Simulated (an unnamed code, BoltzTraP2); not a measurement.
**Carriers in KCuBr2 (invented, alpha-NaFeO2 type)**

Wanted: the gap, valleys, effective masses and constant-relaxation-time transport of KCuBr2 (invented, alpha-NaFeO2 type).

Main program and level: unnamed code; DFT PBEsol, scalar-relativistic, plane waves, PAW.

Most raw output is cut from this account.

## 1. The starting structure

It takes space group R-3m (No. 166, trigonal). Conventional cell: a = 4.292 Å, b = 4.292 Å, c = 21.027 Å, α = 90.00°, β = 90.00°, γ = 120.00°. Nearest to K lie 6 Br at 3.03 to 3.04 Å. Cu has 6 Br at 3.03 to 3.04 Å nearest. Nearest to Br lie 3 Cu at 3.03 to 3.04 Å and 3 K at 3.03 to 3.04 Å. Farther neighbours and most contacts between anions are not listed.

## 2. A first look on a coarse mesh

A cheap first run: it tells metal from semiconductor and sets the mesh and the occupations of what follows.

Input file input.yaml:

```yaml
crystal:
  lattice:
    - [2.146069, 1.239034, 7.009032]
    - [-2.146069, 1.239034, 7.009032]
    - [0.0, -2.478067, 7.009032]
  atoms:
    - { symbol: K, position: [1.0, 0.0, 0.0] }
    - { symbol: Cu, position: [0.5, 0.5, 0.5] }
    - { symbol: Br, position: [0.25, 0.25, 0.25] }
    - { symbol: Br, position: [0.75, 0.75, 0.75] }
kpoints:
  mp_grid: { grid: [6, 6, 6] }
hamiltonian:
  xc: pbesol
scf:
  occupations: { method: gaussian, width: 0.1 }
output:
  forces: true
  stress: true
  eigenvalues: true
```

On the command line:

```console
> dft run input.yaml --threads 2 --pin off --max-ram 5120MiB --backend cpu --events-out ev --progress --plain --runs-dir out
```

The job ended after 1.5 s (2 threads of Intel Xeon 6975P-C (Granite Rapids), shared host; peak memory 0.47 GiB; 2.8 s of CPU time).

Numbers from this step:

- free energy: -13580.2357 eV
- pressure: -1.773 GPa
- energy per atom: -3395.0589 eV
- volume per atom: 27.96 Å³
- VBM k: 0, -0.5, -0.5
- CBM k: 0, 0, 0
- gap on the ground-state mesh: 1.075 eV
- direct gap on the ground-state mesh: 1.166 eV

Force by atom:

```csv
atom,x (eV/Å),y (eV/Å),z (eV/Å),size
K1,0.00,0.00,0.00,0.00
Cu2,0.00,0.00,0.00,0.00
Br3,0.00,0.00,-1.43,1.43
Br4,0.00,0.00,1.43,1.43
```

The cell starts stretched (-1.8 GPa), and the mesh shows a gap of 1.08 eV.

## 3. Rough relaxation

The start is far from rest, so a rough relaxation on the coarse mesh comes first.

input.yaml: that of step 2 with these lines changed.

```diff
@@ -20 +20,6 @@
   eigenvalues: true
+relax:
+  adjacent_minimum: "off"
+  f_tol: 0.05
+  max_steps: 80
+  cell: { stress_tol: 0.5 }
```

Run time: 11 s. Hardware: 2 threads; peak memory 0.48 GiB; 20 s of CPU time.

Step by step:

```csv
step,energy less that of the first step (eV),largest force component (eV/Å),pressure (GPa),volume (Å³)
1,0.0000,1.4258,-1.77,111.82
2,-0.4891,0.8939,-2.43,109.36
3,-0.7865,0.1033,-0.92,102.39
4,-0.7997,0.1461,0.17,99.49
5,-0.8044,0.0524,0.11,99.41
6,-0.8051,0.0011,0.02,99.51
7*,-0.8027,0.0009,0.03,99.51
```

Relaxation steps marked * repeat the geometry before them on a plane-wave basis chosen anew for their cell, so energy and pressure can jump there.

Forces are held to the 12 operations that the run works with; a distortion that breaks them can't arise in this run.

```csv
"conventional cell, symmetrised",before,after,change
a (Å),4.292,4.067,-5.2 %
b (Å),4.292,4.067,-5.2 %
c (Å),21.027,20.837,-0.9 %
volume (Å³/atom),27.96,24.88,-11.0 %
```

The atoms that moved most (Å, as changes of fractional coordinates times the final cell):

| atom | dx | dy | dz | length |
| --- | --- | --- | --- | --- |
| Br3 | 0.000 | 0.000 | -0.404 | 0.404 |
| Br4 | 0.000 | 0.000 | 0.404 | 0.404 |

Final coordinates:

```xyz
4
Lattice="2.0337 1.1742 6.9456 -2.0337 1.1742 6.9456 0.0000 -2.3483 6.9456" Properties=species:S:1:pos:R:3 pbc="T T T"
K     2.0337    1.1742    6.9456
Cu    0.0000    0.0000   10.4183
Br    0.0000    0.0000    4.8050
Br    0.0000    0.0000   16.0316
```

Numbers from this step:

- free energy: -13581.0384 eV
- pressure: 0.02543 GPa
- energy per atom: -3395.2596 eV
- volume per atom: 24.88 Å³
- VBM k: -0.5, -0.5, -0.5
- gap on the ground-state mesh: 1.209 eV
- direct gap on the ground-state mesh: 1.283 eV

The relaxation ends with a largest force component of 9.5e-4 eV/Å and a pressure of 0.03 GPa.

## 4. Relaxing the structure

Gaps and masses hang on the geometry, which is therefore relaxed at this level first.

Input file input.yaml:

```yaml
crystal:
  lattice:
    - [2.0337001398, 1.1741574883, 6.945554612]
    - [-2.0337001398, 1.1741574883, 6.945554612]
    - [0.0, -2.3483144811, 6.9455546958]
  atoms:
    - { symbol: K, position: [1.0, 0.0, 0.0] }
    - { symbol: Cu, position: [0.5, 0.5, 0.5] }
    - { symbol: Br, position: [0.2306040307, 0.2306040307, 0.2306040307] }
    - { symbol: Br, position: [0.7693959693, 0.7693959693, 0.7693959693] }
kpoints:
  mp_grid: { grid: [9, 9, 9] }
hamiltonian:
  xc: pbesol
scf:
  occupations: { method: gaussian, width: 0.02 }
output:
  forces: true
  stress: true
  eigenvalues: true
relax:
  adjacent_minimum: "off"
  f_tol: 0.005
  max_steps: 80
  cell: { stress_tol: 0.05 }
```

Elapsed: 9.3 s, on 2 threads; peak memory 0.57 GiB; 18 s of CPU time.

Step by step:

```
step  energy less that of the first step (eV)  largest force component (eV/Å)  pressure (GPa)  volume (Å³)
   1                                   0.0000                          0.0014            0.02        99.51
   2                                   0.0000                          0.0023            0.00        99.56
  3*                                   0.0000                          0.0023            0.00        99.56
```

Relaxation steps marked * repeat the geometry before them on a plane-wave basis chosen anew for their cell, so energy and pressure can jump there.

The run keeps the 12 symmetry operations that it works with, so distortions that break them were not tested.

```csv
"conventional cell, symmetrised",before,after,change
a (Å),4.067,4.067,-0.0 %
b (Å),4.067,4.067,-0.0 %
c (Å),20.837,20.856,+0.1 %
volume (Å³/atom),24.88,24.89,+0.1 %
```

The relaxed structure:

```xyz
4
Lattice="2.0333 1.1739 6.9520 -2.0333 1.1739 6.9520 0.0000 -2.3479 6.9520" Properties=species:S:1:pos:R:3 pbc="T T T"
K     2.0333    1.1739    6.9520
Cu    0.0000    0.0000   10.4280
Br    0.0000    0.0000    4.8095
Br    0.0000    0.0000   16.0465
```

Numbers from this step:

```
free energy                         : -13581.0389 eV
pressure                            : 0.002062 GPa
energy per atom                     : -3395.2597 eV
volume per atom                     : 24.89 Å³
VBM k                               : 0.4444, 0.4444, 0.4444
direct gap on the ground-state mesh : 1.280 eV
```

The cell grew by 0.1 % in volume.

## 5. Tighter thresholds

The runs that follow take small differences, which need a base closer to rest than an ordinary relaxation gives.

Input file input.yaml:

```yaml
crystal:
  lattice:
    - [2.0333069674, 1.1739304903, 6.9519844629]
    - [-2.0333069674, 1.1739304903, 6.9519844629]
    - [0.0, -2.3478604846, 6.9519845466]
  atoms:
    - { symbol: K, position: [1.0, 0.0, 0.0] }
    - { symbol: Cu, position: [0.5, 0.5, 0.5] }
    - { symbol: Br, position: [0.2306034846, 0.2306034846, 0.2306034846] }
    - { symbol: Br, position: [0.7693965154, 0.7693965154, 0.7693965154] }
kpoints:
  mp_grid: { grid: [9, 9, 9] }
hamiltonian:
  xc: pbesol
scf:
  occupations: { method: fixed }
output:
  forces: true
  stress: true
  eigenvalues: true
relax:
  adjacent_minimum: "off"
  f_tol: 0.001
  max_steps: 60
  cell: { stress_tol: 0.01 }
```

It took 9.5 s on 2 threads; peak memory 0.57 GiB.

Little changed from the start: no atom moved by 0.005 Å and no cell edge by 0.1 %.

Numbers from this step:

```
pressure                            : 0.001264 GPa
gap on the ground-state mesh        : 1.208 eV
direct gap on the ground-state mesh : 1.279 eV
```

## 6. Bands over the whole zone

Transport needs the bands over the whole zone. They are solved at fixed density on 18×18×18 points, with empty bands.

Input file input.yaml:

```yaml
crystal:
  lattice:
    - [2.0330952393, 1.1738082491, 6.9539372719]
    - [-2.0330952393, 1.1738082491, 6.9539372719]
    - [0.0, -2.3476160021, 6.9539373556]
  atoms:
    - { symbol: K, position: [1.0, 0.0, 0.0] }
    - { symbol: Cu, position: [0.5, 0.5, 0.5] }
    - { symbol: Br, position: [0.230581857, 0.230581857, 0.230581857] }
    - { symbol: Br, position: [0.769418143, 0.769418143, 0.769418143] }
kpoints:
  mp_grid: { grid: [9, 9, 9] }
  band_path:
    path:
      - [[0.0, 0.0, 0.0], [0.5, 0.5, 0.5], [0.81433824, 0.18566176, 0.5]]
      - [[0.5, -0.18566176, 0.18566176], [0.5, 0.0, 0.0], [0.0, 0.0, 0.0], [0.34283088, -0.34283088, 0.0]]
      - [[0.65716912, 0.0, 0.34283088], [0.5, 0.0, 0.5], [0.0, 0.0, 0.0]]
    npoints: 8
hamiltonian:
  xc: pbesol
scf:
  occupations: { method: gaussian, width: 0.01 }
  n_extra_bands: 10
output:
  eigenvalues: true
  boltztrap: { nscf_kmesh: [18, 18, 18] }
checkpoint:
  read: start.run
  write: ck
  compress: false
  write_wavefunctions: false
  write_every: 100000
```

Wall time 16 s (2 threads); peak memory 1 GiB.

The electronic bands at the labelled points (eV, zero at the Fermi level of the run; v1 is the highest filled band, c1 the lowest empty one):

| point | v4 | v3 | v2 | v1 | c1 | c2 | c3 | c4 |
| --- | --- | --- | --- | --- | --- | --- | --- | --- |
| Γ | -1.61 | -1.47 | -0.68 | -0.68 | 0.60 | 2.89 | 3.83 | 5.39 |
| halfway | -1.61 | -1.47 | -0.64 | -0.64 | 1.16 | 2.80 | 3.52 | 5.20 |
| T | -1.61 | -1.47 | -0.60 | -0.60 | 1.87 | 2.68 | 3.05 | 4.95 |
| halfway | -1.46 | -1.40 | -1.00 | -0.78 | 2.66 | 3.18 | 4.18 | 4.40 |
| H2 | -1.42 | -1.41 | -0.90 | -0.85 | 2.92 | 4.11 | 4.12 | 5.58 |
| jump to H0 | -1.42 | -1.41 | -0.90 | -0.85 | 2.92 | 4.11 | 4.12 | 5.58 |
| halfway | -1.45 | -1.43 | -0.87 | -0.87 | 2.80 | 3.77 | 4.54 | 5.14 |
| L | -1.49 | -1.48 | -0.85 | -0.67 | 2.51 | 3.07 | 4.45 | 5.14 |
| halfway | -1.46 | -1.38 | -0.98 | -0.73 | 2.23 | 3.41 | 3.66 | 5.28 |
| Γ | -1.61 | -1.47 | -0.68 | -0.68 | 0.60 | 2.89 | 3.83 | 5.39 |
| halfway | -1.42 | -1.42 | -0.90 | -0.89 | 2.57 | 3.53 | 3.84 | 5.01 |
| S0 | -1.42 | -1.41 | -0.91 | -0.86 | 2.92 | 4.12 | 4.21 | 5.47 |
| jump to S2 | -1.42 | -1.41 | -0.91 | -0.86 | 2.92 | 4.12 | 4.21 | 5.47 |
| halfway | -1.46 | -1.45 | -0.86 | -0.79 | 2.45 | 3.36 | 3.73 | 5.62 |
| F | -1.49 | -1.48 | -0.85 | -0.72 | 2.00 | 2.98 | 3.30 | 6.29 |
| halfway | -1.46 | -1.39 | -0.90 | -0.70 | 2.32 | 3.00 | 3.77 | 5.21 |
| Γ | -1.61 | -1.47 | -0.68 | -0.68 | 0.60 | 2.89 | 3.83 | 5.39 |

On this path the gap is indirect, 1.21 eV, with the valence top at T and the conduction bottom at Γ. The least direct gap is 1.28 eV.

## 7. Curvature at the band edges

Central differences along 13 directions give the curvature at each extremum. Two step lengths are used, which the caption names.

input.yaml, the sections that differ from step 6:

```yaml
kpoints:
  mp_grid: { grid: [9, 9, 9] }
output:
  eigenvalues: true
  eigenstates:
    kpoints:
      - [0.0, 0.0, 0.0]
      - [0.002588617, -0.002588617, 0.0]
      - [0.001494539, 0.001494539, -0.002989078]
      - [0.008854028, 0.008854028, 0.008854028]
      - [0.002887228, -0.00077363, -0.002113597]
      - [0.00077363, -0.002887228, 0.002113597]
      - [0.008091172, 0.004430314, 0.006260743]
      - [-0.004430314, -0.008091172, -0.006260743]
      [... 151 more points cut here ...]
# crystal, hamiltonian, scf, checkpoint: as in step 6
```

The job ended after 6.4 s (2 threads; peak memory 0.56 GiB).

Numbers from this step:

- gap: 1.206 eV
- least direct gap at the extrema: 1.279 eV

Principal masses from central differences at 0.008 and 0.03 1/Å; none where several bands meet, where no mass tensor could be fitted or where the gap at the point is too small for a parabola. Band extrema:

```csv
band,point,k1,k2,k3,valleys in the zone,degeneracy,E - E_VBM (eV),direct gap there (eV),m1 (m_e),m2 (m_e),m3 (m_e),DOS mass of one valley (m_e),conductivity mass (m_e),non-parabolicity (1/eV)
conduction,Γ,0,0,0,1,1,1.206,1.279,0.27,0.27,0.296,0.279,0.278,-
valence,T,-0.5,-0.5,-0.5,1,2,0,2.474,-,-,-,-,-,-
valence,L,0,0,-0.5,3,1,-0.0698,3.177,0.909,4.15,15,3.84,2.13,-
```

Cartesian directions of the cell. Directional masses, by row:

```
      band  point  branch from the edge  offset from the edge (eV)  m along 100 (m_e)  m along 010 (m_e)  m along 001 (m_e)  m along 110 (m_e)  m along 101 (m_e)  m along 011 (m_e)  m along 111 (m_e)
conduction      Γ                     1                          0              0.271              0.269              0.296              0.271              0.282              0.283              0.278
   valence      T                     1                          0               2.57               2.57               4.39               2.57               3.58               2.23               4.28
   valence      T                     2                          0              0.602              0.602               4.39              0.602               1.03               1.25              0.782
   valence      L                     1                          0               0.91               6.44               6.58               1.59                1.6               4.15                1.9
```

The band alignment (eV, zero at the valence-band maximum):

|  | energy (eV) |
| --- | --- |
| conduction Γ | 1.21 |
| valence T | 0.00 |
| valence T | 0.00 |
| valence L | -0.07 |

The refined gap is 1.206 eV, within a few meV of the value on the ground-state mesh.

(Continued in part 2 of 2.)

[Launcher and loader lines and one remark on files are left out of these logs.]

[Logs are printed without paths, hosts, clocks, repeated set-up lines and the standing remarks that a program may print on its own settings, such as how far it seeks lower states.]

[Hosts, paths, dates, database ids (printed as entryN), source tags and the programs' standing remarks are cut or masked in the printed files.]
